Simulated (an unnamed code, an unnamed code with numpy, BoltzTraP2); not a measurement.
## Ba2SeS (invented, CuAu-ordered zincblende type): electron mobility, acoustic against temperature, fitted and tested on a withheld row

System: Ba2SeS (invented, CuAu-ordered zincblende type), 1 S, 1 Se and 2 Ba in the cell, space group P-4m2. Cell as run: a = 5.076, b = 5.076, c = 7.166 Å, angles 90.0, 90.0, 90.0°, 4 atoms. From the study “Ba2SeS (invented, CuAu-ordered zincblende type): polar coupling, polarons and model mobilities”.

Method: DFT PBE, scalar-relativistic, plane waves, PAW (unnamed code). Settings shared by all rows: cutoff 420 eV. The relaxation-time mobilities include in-scattering, computed again from the inputs after a first pass without it. The continuum model cannot tell whether a carrier traps itself on a few atoms, as holes do in many halides and oxides. Two models stand side by side: the polaron model dresses the carrier and counts polar modes alone, while the relaxation-time model keeps the bare mass and adds acoustic and impurity scattering, so their mobilities need not agree. Hellwarth's formula also reads low where kT is well under the phonon energy, by about 3kT/2ħω. These are closed-form models on parabolic, isotropic bands, good for trends.

Models at n = N_ionised = 1e16 cm^-3; no intervalley or optical deformation scattering.

Results; the value marked ? is withheld:

```csv
temperature (K),"electron mobility, acoustic (cm²/Vs)"
100,40800
150,22200
200,14400
300,7850
400,5100
500,?
700,2200
```

**Question.** Choose a law, fit it, and give the withheld electron mobility, acoustic (temperature = 500 K).

**Law.** Phonon-limited mobilities often follow a power of the temperature over a limited range, a straight line of ln μ against ln T. Only rows from 200 K up are used. In symbols, ln μ = c0 + c1 ln T, with electron mobility, acoustic in cm²/Vs.

**Fit.** Least squares on 4 rows: the means are 5.88617 for ln T and 8.69412 for ln μ; the sums about the means are Sxx = 0.832076 and Sxy = -1.24794. So c1 = Sxy/Sxx = -1.4998 and c0 = 8.69412 − c1 × 5.88617 = 17.522.

```csv
temperature (K),ln T,ln μ,computed,fit,computed − fit
200,5.2983,9.5750,14400,14409.0,-9.0
300,5.7038,8.9683,7850,7843.5,6.5
400,5.9915,8.5370,5100,5094.7,5.3
700,6.5511,7.6962,2200,2201.0,-1.0
```

The exponent is c1 = -1.5, so μ goes as T^-1.5 over this range. This recovers the T^(−3/2) law that the deformation-potential formula has built in.

**Prediction.** At temperature = 500 K, ln T = 6.2146, the fit gives ln μ = 8.2013, so the law predicts 3645.8 cm²/Vs. The computed value is 3650 cm²/Vs, 4.2 above the prediction (0.1 % of it). The row lies between fitted rows, so this is an interpolation.

Wall times in the study that this comes from, which may hold more runs than are used here (Ba2SeS, 4 atoms), all on 2 threads of Intel Xeon Platinum 8375C at 2.90GHz (Ice Lake), shared host:

| program | run | level | k-mesh | cutoff | dense mesh | runs | wall time |
| --- | --- | --- | --- | --- | --- | --- | --- |
| unnamed code | SCF | PBE | 4×4×4 | 420 eV | – | 1 | 3.7 s |
| unnamed code | cell relaxation | PBE | 6×6×4 | 420 eV | – | 3 | 12 to 45 s each |
| unnamed code | SCF | PBE | 6×6×4 | 420 eV | – | 1 | 14 s |
| unnamed code | SCF, dense-mesh levels and bands, from a saved state | PBE | 6×6×4 | 420 eV | 12×12×8 | 1 | 30 s |
| unnamed code | SCF and states at listed k-points, from a saved state | PBE | 6×6×4 | 420 eV | – | 3 | 7.8 to 42 s each |
| BoltzTraP2 | BoltzTraP2 interpolation and integration | PBE | – | – | 12×12×8 | 1 | 4.2 s |
| unnamed code | relaxation of atoms and states at listed k-points | PBE | 4×4×4 | 420 eV | – | 6 | 11 to 15 s each |
| unnamed code | SCF | PBE, spin-orbit | 4×4×4 | 420 eV | – | 1 | 30 s |
| unnamed code | DFPT phonons | PBE | 6×6×4 | 420 eV | – | 1 | 2.6 min |
| unnamed code | SCF | PBE, spin-orbit | 6×6×4 | 420 eV | – | 1 | 38 s |
| unnamed code | SCF, dense-mesh levels and bands, from a saved state | PBE, spin-orbit | 6×6×4 | 420 eV | 10×10×8 | 1 | 2.6 min |
| unnamed code | SCF and states at listed k-points, from a saved state | PBE, spin-orbit | 6×6×4 | 420 eV | – | 3 | 44 s to 3.5 min each |
| BoltzTraP2 | BoltzTraP2 interpolation and integration | PBE, spin-orbit | – | – | 10×10×8 | 1 | 3.9 s |

[Launcher and loader lines and one remark on files are left out of these logs.]

[Logs are printed without paths, hosts, clocks, repeated set-up lines and the standing remarks that a program may print on its own settings, such as how far it seeks lower states.]

[Hosts, paths, dates, database ids (printed as entryN), source tags and the programs' standing remarks are cut or masked in the printed files.]
